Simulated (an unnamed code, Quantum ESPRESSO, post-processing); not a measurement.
Entries from a set of simulations; values are calculated unless marked as measured.

Ballistic transmission: Sb chain with one C atom in line. The cell holds 9 atoms: 8 Sb and 1 C. Its edges and angles: a = 7.500 Å, b = 7.500 Å, c = 23.190 Å, α = 90.0°, β = 90.0°, γ = 90.0°. Regions: left lead, 4 atoms (4 Sb); channel, 1 atom (1 C); right lead, 4 atoms (4 Sb). Vacuum lies along a and b. The structure is stacked along c, and the current runs across the ab planes. The calculation used plane-wave DFT, PBEsol, GBRV ultrasoft pseudopotentials (and 3 further levels or steps) in Quantum ESPRESSO 7.5, the unnamed code and post-processing, with cutoff 34 Ry, smearing, Marzari-Vanderbilt smearing, smearing width 0.01 Ry, SCF threshold 1.00e-7 Ry, gbrv-pbesol-1.5 potentials, 1×1×3 k-mesh, mpi ranks 2, pools 1, omp threads 1 in one of its runs. The conductance from T at the Fermi level, a cell (G₀ = 2e²/h) is 2.48 G₀. The lead channels per spin are 3.00 and the the same conductance by the unnamed code is 2.49 G₀. The junction conducts 2.48 G₀ a cell at the Fermi level (PBEsol, GBRV ultrasoft). At the Fermi level the junction passes 83 % of what the leads offer. The unnamed code finds a step of 34 meV across the lead's period inside the junction cell: the lead is too short to be bulk-like, which bears on both codes. The geometry is as built, not relaxed, and the leads are short.

Wall times in the study that this comes from, which may hold more runs than are used here (PBEsol, Sb8C, 9 atoms), on shared hosts:

| program | run | k-mesh | cutoff | hardware | wall time |
| --- | --- | --- | --- | --- | --- |
| unnamed code | SCF and transmission | 1×1×4 | 420 eV | 2 threads of Arm Neoverse V1 | 45 s |

Each time is that of one step. Some steps read the files of earlier runs, which need not all be listed here.

[Hosts, paths, dates, database ids (printed as entryN), source tags and the programs' standing remarks are cut or masked in the printed files.]

[Maps of the electrostatic potential energy from the unnamed code leave out the sawtooth potential of an applied field or a dipole correction, so their vacuum need not be flat; planar profiles and work functions include it.]
